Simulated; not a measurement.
# Current across vacuum gaps: Cr(110) / 4.75 Å vacuum / Cr(110) and others

The current across several gaps between the same faces, first Cr(110) / 4.75 Å vacuum / Cr(110).

Program: an electronic-structure code. Level of theory: plane-wave DFT, LDA, PAW files; density and current solved under bias between two reservoirs (Landauer), atoms on ideal sites; PAW set soft_1. Results are calculated unless marked as measured.

## 1. The structure

The cell holds 24 atoms: 24 Cr. Its edges and angles: a = 2.498 Å, b = 2.498 Å, c = 63.613 Å, α = 90.0°, β = 90.0°, γ = 109.5°. It derives from Cr. Regions: left lead, 12 atoms (12 Cr); right lead, 12 atoms (12 Cr). Vacuum lies along c.

## 2. The sweep at 4.75 Å

The density is solved on a 8×8 mesh with one point along the slab's normal, since vacuum closes the cell; the transmission takes a finer 18×18 mesh, because tunnelling weighs small parts of the zone. The current is taken at 300 K, and the energy step of 0.036 eV resolves that Fermi function; the density is filled with the wider smearing of 0.1 eV, which the coarser mesh needs. The outer part of each lead acts as a reservoir.

input.yaml reads:

```yaml
crystal:
  lattice:
    - [1.44195, -2.0392252463, 0.0]
    - [1.44195, 2.0392252463, 0.0]
    - [0.0, 0.0, 63.6129554178]
  atoms:
    - { symbol: Cr, position: [0.0, 0.0, 0.1100404777] }
    - { symbol: Cr, position: [0.5, 0.5, 0.1420972377] }
    - { symbol: Cr, position: [0.0, 0.0, 0.1741539977] }
    - { symbol: Cr, position: [0.5, 0.5, 0.2062107577] }
    - { symbol: Cr, position: [0.0, 0.0, 0.2382675178] }
    - { symbol: Cr, position: [0.5, 0.5, 0.2703242778] }
    - { symbol: Cr, position: [0.0, 0.0, 0.3023810378] }
    - { symbol: Cr, position: [0.5, 0.5, 0.3344377978] }
    - { symbol: Cr, position: [0.0, 0.0, 0.3664945579] }
    - { symbol: Cr, position: [0.5, 0.5, 0.3985513179] }
    - { symbol: Cr, position: [0.0, 0.0, 0.4306080779] }
    - { symbol: Cr, position: [0.5, 0.5, 0.4626648379] }
    - { symbol: Cr, position: [0.5, 0.5, 0.5373351621] }
    - { symbol: Cr, position: [0.0, 0.0, 0.5693919221] }
    - { symbol: Cr, position: [0.5, 0.5, 0.6014486821] }
    - { symbol: Cr, position: [0.0, 0.0, 0.6335054421] }
    - { symbol: Cr, position: [0.5, 0.5, 0.6655622022] }
    - { symbol: Cr, position: [0.0, 0.0, 0.6976189622] }
    - { symbol: Cr, position: [0.5, 0.5, 0.7296757222] }
    - { symbol: Cr, position: [0.0, 0.0, 0.7617324822] }
    - { symbol: Cr, position: [0.5, 0.5, 0.7937892423] }
    - { symbol: Cr, position: [0.0, 0.0, 0.8258460023] }
    - { symbol: Cr, position: [0.5, 0.5, 0.8579027623] }
    - { symbol: Cr, position: [0.0, 0.0, 0.8899595223] }
kpoints:
  mp_grid: { grid: [8, 8, 1] }
hamiltonian:
  xc: lda
  pseudopotentials: { kind: paw, paw: { folder: soft_1 }, xc_functional: pbe }
scf:
  occupations: { method: fermi_dirac, width: 0.1 }
  max_iter: 80
output:
  current_voltage:
    leads: [[5, 7], [17, 19]]
    bias: [0.6]
    kmesh: [18, 18]
    de: 0.036
    electrode_ends: [11, 12]
  write_potential: true
  write_density: true
  volumetric_format: npy
  elf: true
```

The run is started by

```console
dft run input.yaml --threads 4 --pin off --max-ram 15360MiB --backend cpu --events-out ev --progress --plain --runs-dir out
```

Numbers of over 12 decimals in the logs are rounded to 6 here.

Log:

```text
Engine: dft, aarch64-unknown-linux-gnu
Pseudopotentials: kind: paw
Pseudopotential: Cr, paw, valence charge 14, recommended cutoff 420 eV (normal), soft_1/Cr.paw
Functional definition: SPW92
  exchange = slater_x
  correlation = pw_c
Crystal: 24 atoms, lattice volume = 374.103 Å³
Basis set: ecut = 420 eV, 7247 PW (Γ)
Bands: 202, of which v1, the nominal top of the filled ones, is band 168 counted from 1 (167 counted from 0)
Symmetry: 8 space group operations
Space group: Cmmm (ITA 65), of the structure as read, at distance tolerance 7.2e-5 Å
k-points: 21 of 64
Non-local potential: Cr, projectors of the file, l = 0: 3, l = 1: 2, l = 2: 3, l = 3: 1
PAW form: soft (Blöchl's): semilocal exchange-correlation on the pseudo side does not see the compensation charge
PAW frozen core: Cr, regenerated for the run's functional, and the local potential with it (the file was generated under x = pbe(κ = 0.804, μ = 0.219515), c = pbe(β = 0.066725))
PAW one-centre angular grid: Cr, 590 points (default); XC on 64 Gauss nodes
Initial density: superposition of atomic densities (neutral atoms: chi_scale 0, normalization atom)
Initial wavefunctions: pseudopotential atomic-orbital guess
Functional: x = slater, c = lda
SCF iter   1: F=—  HF=-79793.532703 eV  |F-HF|=—  |Δ(HF+E_count)|=         —  Δρ=2.25e-1  dr2=3.21e2  ethr=3.10e-3  ⟨swp⟩=8.2  Hψ=18133  notcnv=0
preconditioner: auto → LDOS  [metal: Δε(μ)=0.007 eV  Ē_g=4.310 eV  σ=0.100 eV  W_gap=0.02  n_scr=74 (ndim 8)  ℏωp=23.0 eV  f_vac=0.198  D(μ)=17.16/eV (n_scr^D=150)  β→1.0]
SCF iter   2: F=—  HF=-79904.623623 eV  |F-HF|=—  |Δ(HF+E_count)|=    1.11e2  Δρ=4.92e-1  dr2=2.19e3  ethr=3.10e-3  ⟨swp⟩=5.2  Hψ=44064  notcnv=0  defer=124  recentre
automatic band count: the SCF goes on with 236 bands, as 202 were too few: the levels above may hold too much charge
SCF iter   3: F=—  HF=-79748.549270 eV  |F-HF|=—  |Δ(HF+E_count)|=    1.56e2  Δρ=6.05e-2  dr2=3.57e1  ethr=3.10e-3  ⟨swp⟩=4.0  Hψ=14944  notcnv=0  defer=132
SCF iter   4: F=—  HF=-79746.370080 eV  |F-HF|=—  |Δ(HF+E_count)|=    2.18e0  Δρ=1.49e-2  dr2=4.27e0  ethr=3.10e-3  ⟨swp⟩=2.4  Hψ=7676  notcnv=0  defer=124
SCF iter   5: F=—  HF=-79746.184431 eV  |F-HF|=—  |Δ(HF+E_count)|=   1.86e-1  Δρ=1.02e-2  dr2=2.02e0  ethr=1.27e-3  ⟨swp⟩=2.9  Hψ=7898  notcnv=0  defer=124
SCF iter   6: F=—  HF=-79746.158630 eV  |F-HF|=—  |Δ(HF+E_count)|=   2.58e-2  Δρ=5.02e-3  dr2=6.16e-1  ethr=6.00e-4  ⟨swp⟩=2.0  Hψ=7172  notcnv=0  defer=124
SCF iter   7: F=—  HF=-79746.141265 eV  |F-HF|=—  |Δ(HF+E_count)|=   1.74e-2  Δρ=1.89e-3  dr2=8.73e-2  ethr=1.83e-4  ⟨swp⟩=1.7  Hψ=4897  notcnv=0  defer=124
SCF iter   8: F=—  HF=-79746.139590 eV  |F-HF|=—  |Δ(HF+E_count)|=   1.68e-3  Δρ=4.87e-4  dr2=1.44e-3  ethr=2.60e-5  ⟨swp⟩=2.0  Hψ=6147  notcnv=0  defer=124
SCF iter   9: F=—  HF=-79746.139366 eV  |F-HF|=—  |Δ(HF+E_count)|=   2.23e-4  Δρ=2.25e-4  dr2=5.38e-4  ethr=4.30e-7  ⟨swp⟩=2.6  Hψ=7092  notcnv=0  defer=124
SCF iter  10: F=—  HF=-79746.139320 eV  |F-HF|=—  |Δ(HF+E_count)|=   4.60e-5  Δρ=1.40e-4  dr2=1.88e-4  ethr=1.60e-7  ⟨swp⟩=2.0  Hψ=6154  notcnv=0  defer=124
SCF iter  11: F=—  HF=-79746.139307 eV  |F-HF|=—  |Δ(HF+E_count)|=   1.31e-5  Δρ=4.57e-5  dr2=1.18e-5  ethr=5.60e-8  ⟨swp⟩=1.9  Hψ=6539  notcnv=0  defer=124
SCF iter  12: F=—  HF=-79746.139770 eV  |F-HF|=—  |Δ(HF+E_count)|=   4.63e-4  Δρ=2.23e-5  dr2=5.30e-6  ethr=3.52e-9  ⟨swp⟩=3.0  Hψ=8293  notcnv=0  defer=124
SCF iter  13: F=—  HF=-79746.139770 eV  |F-HF|=—  |Δ(HF+E_count)|=   1.35e-7  Δρ=1.19e-5  dr2=1.38e-6  ethr=1.58e-9  ⟨swp⟩=1.9  Hψ=5982  notcnv=0  defer=124
SCF iter  14: F=—  HF=-79746.139770 eV  |F-HF|=—  |Δ(HF+E_count)|=   1.86e-8  Δρ=2.75e-6  dr2=1.10e-7  ethr=4.10e-10  ⟨swp⟩=1.9  Hψ=6204  notcnv=0  defer=124
SCF iter  15: F=-79746.139770 eV  HF=-79746.139770 eV  |F-HF|=3.87e-8  |Δ(HF+E_count)|=   9.76e-9  Δρ=1.87e-6  dr2=4.20e-8  ethr=2.98e-11  ⟨swp⟩=10.6  Hψ=14895  notcnv=0
SCF 1 converged in 15 iterations: F = -79746.139770 eV  dr2 = 4.20e-8
  greatest PAW one-centre occupation: 1.001 electrons in one spin orbital (limit 2), on the Cr atom at site 15 (counted from 0), in its partial waves of l = 0
bias +0 V, iteration  1: dr2 3.38e-2 eV, mean Fermi level 12.9126 eV
bias +0 V, iteration  2: dr2 6.48e-3 eV, mean Fermi level 12.9197 eV
bias +0 V, iteration  3: dr2 6.62e-4 eV, mean Fermi level 12.9161 eV
bias +0 V, iteration  4: dr2 3.72e-5 eV, mean Fermi level 12.9160 eV
bias +0 V, iteration  5: dr2 2.40e-6 eV, mean Fermi level 12.9162 eV
bias +0 V, iteration  6: dr2 2.74e-7 eV, mean Fermi level 12.9163 eV
bias +0 V, iteration  7: dr2 1.35e-7 eV, mean Fermi level 12.9163 eV
bias +0 V, iteration  8: dr2 2.93e-8 eV, mean Fermi level 12.9164 eV
bias +0.6 V, iteration  1: dr2 8.46e2 eV, mean Fermi level 12.8940 eV
bias +0.6 V, iteration  2: dr2 1.06e2 eV, mean Fermi level 12.9358 eV
bias +0.6 V, iteration  3: dr2 1.93e1 eV, mean Fermi level 12.8981 eV
bias +0.6 V, iteration  4: dr2 3.02e-1 eV, mean Fermi level 12.9333 eV
bias +0.6 V, iteration  5: dr2 1.43e-1 eV, mean Fermi level 12.9237 eV
bias +0.6 V, iteration  6: dr2 1.98e-2 eV, mean Fermi level 12.9237 eV
bias +0.6 V, iteration  7: dr2 1.31e-3 eV, mean Fermi level 12.9232 eV
bias +0.6 V, iteration  8: dr2 7.07e-5 eV, mean Fermi level 12.9231 eV
bias +0.6 V, iteration  9: dr2 3.54e-5 eV, mean Fermi level 12.9229 eV
bias +0.6 V, iteration 10: dr2 5.37e-6 eV, mean Fermi level 12.9230 eV
bias +0.6 V, iteration 11: dr2 1.04e-6 eV, mean Fermi level 12.9230 eV
bias +0.6 V, iteration 12: dr2 1.96e-7 eV, mean Fermi level 12.9230 eV
bias +0.6 V, iteration 13: dr2 1.72e-8 eV, mean Fermi level 12.9230 eV
transmission: 309 of 3003 steps passed
transmission: 606 of 3003 steps passed
[...]
transmission: 3003 of 3003 steps passed
WARN: The output density's exchange-correlation potential varies sharply where the density is thin. Do not read a vacuum level from v_tot or v_xc, or from such a field of the output density. On a cell that repeats whose density bears no net charge and no dipole along the vacuum's axis use v_es (v_loc + v_h of the components); under efield.dipole_correction with no amplitude use v_es + v_field, which holds any externa [...]
SCF converged after 15 iterations
Free energy (F): -79746.139770 eV
Harris-Foulkes:  -79746.139770 eV  (|F-HF|=3.87e-8)
Internal energy: -79745.430923 eV  (E = F + TS)
E sigma→0 (E₀):  -79745.785347 eV
Entropy (-TS):   -0.708847 eV (-29.535 meV/atom)
Fermi energy:    12.910856 eV
--- Per-component energies (eV) ---
  E_band       = -5541.692311
  E_kinetic    = 7250.356235
  E_local      = -568114.622067  (includes V_loc(G=0)·N_el)
  E_nonlocal   = 1114.981353
  E_hartree    = 282109.451020
  E_xc         = -2761.465193
  E_vxc        = -3531.582315  (∫ρ·V_xc dr)
  E_paw        = -27933.971637  (= ΣΔE_a)
  E_vpaw       = -6479.792285  (= ΣTr[D̂ρ^β])
  E_aug_tail   = 0.020474  (compensation charges beyond the density's cutoff)
  E_ewald      = 228581.055887
  E_core_change = 8.763005  (= ΣΔE_core)
  E_smearing   = -0.708847  (= −TS)
  E_closure    = 0.000000  (closes the sum)
  Σ components = -79746.139770   (vs F -79746.139770, Δ=0.00e0)
--- Band table (eV; the first three rows and the last of 21) ---
  k-point 0: bands = [... 164 lower, 12.2557, 12.3113, 12.4743, 12.4743, 12.5624, 12.7713, 12.7715, 12.8120, ... 64 higher]
  k-point 1: bands = [... 164 lower, 12.3501, 12.3721, 12.3811, 12.4670, 12.5234, 12.5608, 12.5672, 12.6692, ... 64 higher]
  k-point 2: bands = [... 164 lower, 11.7897, 11.9187, 11.9187, 12.0480, 13.1511, 13.2948, 13.2948, 13.3926, ... 64 higher]
  k-point 20: bands = [... 164 lower, 13.4897, 13.4974, 13.6396, 13.6464, 13.8024, 13.8034, 13.8562, 13.8577, ... 64 higher]
--- Current–voltage curve ---
  leads      : [5, 7] from 7.00 to 29.43 and [17, 19] from 34.18 to 56.61 Å, reservoirs outside 21.27 and 42.34
  electrodes : end at 29.43 and 34.18 Å
  density    : 445 bands, filled at a thermal energy of 1.000e-1 eV; current at 300 K
  bias (V)   current (A)   every other point   every other energy   edges, levels   drop (V)   electrons moved   misfit (meV)   iterations
        +0      0.0000e0            0.0000e0             0.0000e0        0.0000e0     +0.000            0.00e0           52.0   8
      +0.6     3.9877e-6           3.1750e-6            3.9968e-6       4.7451e-8     +0.540           4.92e-3           77.3   13
  At 0 V the conductance is 1.0955e-5 S, 1.8628e14 S/m².
```

Elapsed: 18 min, on 4 threads of Arm Neoverse V1, shared host; peak memory 7.1 GiB; 68 min of CPU time.

This run has no spin polarisation, although Cr can carry a moment.

This step gave:

* free energy: -79746.1398 eV
* energy at zero smearing: -79745.7853 eV
* Fermi energy: 12.91 eV
* conductance at 0 V: 1.86e14 S/m²
* conductance at 0 V per cell: 0.1414 G₀
* current at 0.6 V: 3.99e-6 A
* voltage drop at 0.6 V: 0.5396 V
* cell area: 5.881 Å²
* I/V at the lowest positive bias, per cell: 0.08578 G₀

Cell area 5.881 Å². The current through one cell, I by bias:

| bias (V) | current through one cell, I (μA) |
| --- | --- |
| 0.000 | 0 |
| 0.600 | 3.99 |

Curves for up to five of the biases; the window between the two Fermi levels is ±V/2. Transmission per spin, zone mean against energy, zero at the mean Fermi level; read off at these points:

| energy (eV) | 0 V | 0.6 V |
| --- | --- | --- |
| -0.576 | - | 0.0891 |
| -0.540 | - | 0.0902 |
| -0.504 | - | 0.0804 |
| -0.468 | - | 0.0730 |
| -0.432 | - | 0.0652 |
| -0.396 | - | 0.0595 |
| -0.360 | - | 0.0417 |
| -0.324 | - | 0.0412 |
| -0.288 | 0.131 | 0.0545 |
| -0.252 | 0.122 | 0.0511 |
| -0.216 | 0.109 | 0.0480 |
| -0.180 | 0.115 | 0.0553 |
| -0.144 | 0.115 | 0.0614 |
| -0.108 | 0.122 | 0.0651 |
| -0.072 | 0.121 | 0.0699 |
| -0.036 | 0.132 | 0.0794 |
| 0.000 | 0.145 | 0.0759 |
| 0.036 | 0.152 | 0.0673 |
| 0.072 | 0.160 | 0.111 |
| 0.108 | 0.156 | 0.115 |
| 0.144 | 0.161 | 0.114 |
| 0.180 | 0.156 | 0.116 |
| 0.216 | 0.143 | 0.123 |
| 0.252 | 0.179 | 0.128 |
| 0.288 | 0.193 | 0.129 |
| 0.324 | - | 0.131 |
| 0.360 | - | 0.109 |
| 0.396 | - | 0.122 |
| 0.432 | - | 0.121 |
| 0.468 | - | 0.106 |
| 0.504 | - | 0.112 |
| 0.540 | - | 0.113 |
| 0.576 | - | 0.116 |

Open channels of the leads at 0 V, zone mean against energy, zero at the Fermi level:

| energy (eV) | channels left | channels right |
| --- | --- | --- |
| -0.288 | 0.809 | 0.809 |
| -0.252 | 0.784 | 0.784 |
| -0.216 | 0.809 | 0.809 |
| -0.180 | 0.796 | 0.796 |
| -0.144 | 0.821 | 0.821 |
| -0.108 | 0.821 | 0.821 |
| -0.072 | 0.858 | 0.858 |
| -0.036 | 0.889 | 0.889 |
| 0.000 | 0.957 | 0.957 |
| 0.036 | 0.957 | 0.957 |
| 0.072 | 0.957 | 0.957 |
| 0.108 | 0.957 | 0.957 |
| 0.144 | 0.895 | 0.895 |
| 0.180 | 0.809 | 0.809 |
| 0.216 | 0.864 | 0.864 |
| 0.252 | 1.05 | 1.05 |
| 0.288 | 1.14 | 1.14 |

Hartree potential energy less that at 0 V, planar mean, 0.6 V against z:

| z (Å) | Hartree potential energy less that at 0 V, planar mean, 0.6 V (eV) |
| --- | --- |
| 0 | 0.00481 |
| 2 | 0.123 |
| 4 | 0.239 |
| 6 | 0.310 |
| 8 | 0.307 |
| 10 | 0.306 |
| 12 | 0.302 |
| 14 | 0.296 |
| 16 | 0.288 |
| 18 | 0.280 |
| 20 | 0.272 |
| 22 | 0.268 |
| 24 | 0.261 |
| 26 | 0.252 |
| 28 | 0.234 |
| 30 | 0.239 |
| 32 | -0.0973 |
| 34 | -0.271 |
| 36 | -0.256 |
| 38 | -0.267 |
| 40 | -0.267 |
| 42 | -0.270 |
| 44 | -0.270 |
| 46 | -0.275 |
| 48 | -0.280 |
| 50 | -0.286 |
| 52 | -0.290 |
| 54 | -0.292 |
| 56 | -0.293 |
| 58 | -0.293 |
| 60 | -0.207 |
| 62 | -0.0904 |

Electrostatic potential energy in the ca plane at fractional y = 0.000, with atoms of Cr within 0.2 Å of it. With pseudopotentials it is smooth inside the atoms' cores, unlike the true potential.

Values in eV, 5 rows by 16 columns, each cell a mean:
```
 13  13 -10 -15  12  13  -7 -17  11  13  -5 -18   9  17  18  18
 12  12   4   1  13  12   6  -1  13  12   8  -2  14  18  18  18
 12  12  12  10  13  12  12  10  13  11  13   9  16  18  18  18
 13  13  -3  -8  12  12   0 -10  12  12   3 -12  13  18  18  18
 13  13 -12 -15  12  13  -9 -16  10  13  -7 -17   8  17  18  18
```
Columns run along c (16.0 Å, from fractional 0.72 to 0.97 of the cell; values clipped at the 3rd and 97th percentile), rows up along a (2.5 Å). Atoms in or near the plane, at fractional coordinates: Cr at (0.76, 0.00), Cr at (0.83, 0.00), Cr at (0.89, 0.00).

ELF in the ca plane at fractional y = 0.000, with atoms of Cr within 0.2 Å of it. It is the smooth field of the valence electrons, not physical close to the nuclei.

Values, 5 rows by 16 columns, each cell a mean:
```
0.35 0.36 0.41 0.52 0.34 0.37 0.37 0.57 0.32 0.36 0.35 0.63 0.09 0.06 0.01 0.00
0.36 0.34 0.27 0.26 0.36 0.33 0.28 0.27 0.36 0.31 0.29 0.29 0.21 0.11 0.02 0.00
0.37 0.35 0.34 0.29 0.39 0.33 0.36 0.27 0.40 0.30 0.35 0.27 0.34 0.15 0.02 0.00
0.35 0.34 0.29 0.33 0.34 0.33 0.28 0.36 0.33 0.32 0.28 0.39 0.13 0.09 0.01 0.00
0.36 0.38 0.48 0.62 0.35 0.39 0.43 0.68 0.33 0.40 0.39 0.74 0.09 0.05 0.01 0.00
```
Columns run along c (16.0 Å, from fractional 0.72 to 0.97 of the cell), rows up along a (2.5 Å). Atoms in or near the plane, at fractional coordinates: Cr at (0.76, 0.00), Cr at (0.83, 0.00), Cr at (0.89, 0.00).

Valence density in the ca plane at fractional y = 0.000, with atoms of Cr within 0.2 Å of it. It is the smooth field of the valence electrons, not physical close to the nuclei.

Values in e/Å³, 5 rows by 16 columns, each cell a mean:
```
 0  0  4  6  0  0  3  7  0  0  2  8  0  0  0  0
 0  0  1  1  0  0  1  1  0  0  0  1  0  0  0  0
 0  0  0  0  0  0  0  0  0  0  0  0  0  0  0  0
 0  0  1  2  0  0  1  2  0  0  1  3  0  0  0  0
 0  0  6  9  0  0  4 11  0  0  3 12  0  0  0  0
```
Columns run along c (16.0 Å, from fractional 0.72 to 0.97 of the cell), rows up along a (2.5 Å). Atoms in or near the plane, at fractional coordinates: Cr at (0.76, 0.00), Cr at (0.83, 0.00), Cr at (0.89, 0.00).

I/V at 0.6 V is 0.08578 G0 per cell. The conductance at 0 V is 1.6 times that: the 0 V transmission averaged over ±0.3 eV is 0.14; the step from there to 0.086 is the change of the transmission under bias.

By hand: at 0.6 V the transmission averages 0.0861 per spin between −V/2 and V/2, so I ≈ G0 T V = 7.748×10⁻⁵ S × 0.0861 × 0.6 V = 4.0e-6 A, against 4.0e-6 A from the program's sum.

## 3. The sweep at 6.5 Å, gap 6.5 A, plane to plane

The electrodes are moved to 6.5 Å; the physical settings stay.

The cell differs from the one that the last finished run ended in (c 63.613 → 65.363 Å).

input.yaml reads:

```yaml
crystal:
  lattice:
    - [1.44195, -2.0392252463, 0.0]
    - [1.44195, 2.0392252463, 0.0]
    - [0.0, 0.0, 65.3629554178]
  atoms:
    - { symbol: Cr, position: [0.0, 0.0, 0.1070943007] }
    - { symbol: Cr, position: [0.5, 0.5, 0.1382927866] }
    - { symbol: Cr, position: [0.0, 0.0, 0.1694912726] }
    - { symbol: Cr, position: [0.5, 0.5, 0.2006897585] }
    - { symbol: Cr, position: [0.0, 0.0, 0.2318882445] }
    - { symbol: Cr, position: [0.5, 0.5, 0.2630867304] }
    - { symbol: Cr, position: [0.0, 0.0, 0.2942852164] }
    - { symbol: Cr, position: [0.5, 0.5, 0.3254837023] }
    - { symbol: Cr, position: [0.0, 0.0, 0.3566821883] }
    - { symbol: Cr, position: [0.5, 0.5, 0.3878806742] }
    - { symbol: Cr, position: [0.0, 0.0, 0.4190791602] }
    - { symbol: Cr, position: [0.5, 0.5, 0.4502776461] }
    - { symbol: Cr, position: [0.5, 0.5, 0.5497223539] }
    - { symbol: Cr, position: [0.0, 0.0, 0.5809208398] }
    - { symbol: Cr, position: [0.5, 0.5, 0.6121193258] }
    - { symbol: Cr, position: [0.0, 0.0, 0.6433178117] }
    - { symbol: Cr, position: [0.5, 0.5, 0.6745162977] }
    - { symbol: Cr, position: [0.0, 0.0, 0.7057147836] }
    - { symbol: Cr, position: [0.5, 0.5, 0.7369132696] }
    - { symbol: Cr, position: [0.0, 0.0, 0.7681117555] }
    - { symbol: Cr, position: [0.5, 0.5, 0.7993102415] }
    - { symbol: Cr, position: [0.0, 0.0, 0.8305087274] }
    - { symbol: Cr, position: [0.5, 0.5, 0.8617072134] }
    - { symbol: Cr, position: [0.0, 0.0, 0.8929056993] }
kpoints:
  mp_grid: { grid: [8, 8, 1] }
hamiltonian:
  xc: lda
  pseudopotentials: { kind: paw, paw: { folder: soft_1 }, xc_functional: pbe }
scf:
  occupations: { method: fermi_dirac, width: 0.1 }
  max_iter: 80
output:
  current_voltage:
    leads: [[5, 7], [17, 19]]
    bias: [0.6]
    kmesh: [18, 18]
    de: 0.036
    electrode_ends: [11, 12]
  write_potential: true
  write_density: true
  volumetric_format: npy
```

Log:

```text
[...]
Crystal: 24 atoms, lattice volume = 384.394 Å³
Basis set: ecut = 420 eV, 7453 PW (Γ)
Bands: 202, of which v1, the nominal top of the filled ones, is band 168 counted from 1 (167 counted from 0)
Symmetry: 8 space group operations
[...]
k-points: 21 of 64
[...]
k-point 2: bands = [... 164 lower, 11.4185, 11.4381, 11.4381, 11.4566, 12.7919, 12.8142, 12.8142, 12.8336, ... 64 higher]
  k-point 20: bands = [... 164 lower, 13.0139, 13.0143, 13.1631, 13.1633, 13.3219, 13.3220, 13.3855, 13.3863, ... 64 higher]
--- Current–voltage curve ---
[...]
electrodes : end at 29.43 and 35.93 Å
  density    : 445 bands, filled at a thermal energy of 1.000e-1 eV; current at 300 K
[...]
At 0 V the conductance is 2.1858e-6 S, 3.7167e13 S/m².
[key lines of the parts left out:]
SCF converged after 15 iterations
Free energy (F): -79746.035693 eV
Fermi energy:    12.430252 eV
```

Wall time 18 min (4 threads); peak memory 6.6 GiB.

Numbers from this step:

```
free energy                               : -79746.0357 eV
energy at zero smearing                   : -79745.6796 eV
Fermi energy                              : 12.43 eV
conductance at 0 V                        : 3.72e13 S/m²
conductance at 0 V per cell               : 0.02821 G₀
current at 0.6 V                          : 5.97e-7 A
voltage drop at 0.6 V                     : 0.5920 V
I/V at the lowest positive bias, per cell : 0.01283 G₀
```

Cell area 5.881 Å². The current through one cell, I by bias:

| bias (V) | current through one cell, I (μA) |
| --- | --- |
| 0.000 | 0 |
| 0.600 | 0.597 |

I/V at 0.6 V is 0.01283 G0 per cell, against 0.08578 at 4.75 Å. The conductance at 0 V is 2.2 times that: the 0 V transmission averaged over ±0.3 eV is 0.029; the step from there to 0.013 is the change of the transmission under bias.

(Continued in part 2 of 2.)

[Logs are printed without paths, hosts, clocks, repeated set-up lines and the standing remarks that a program may print on its own settings, such as how far it seeks lower states.]

[Hosts, paths, dates, database ids (printed as entryN), source tags and the programs' standing remarks are cut or masked in the printed files.]
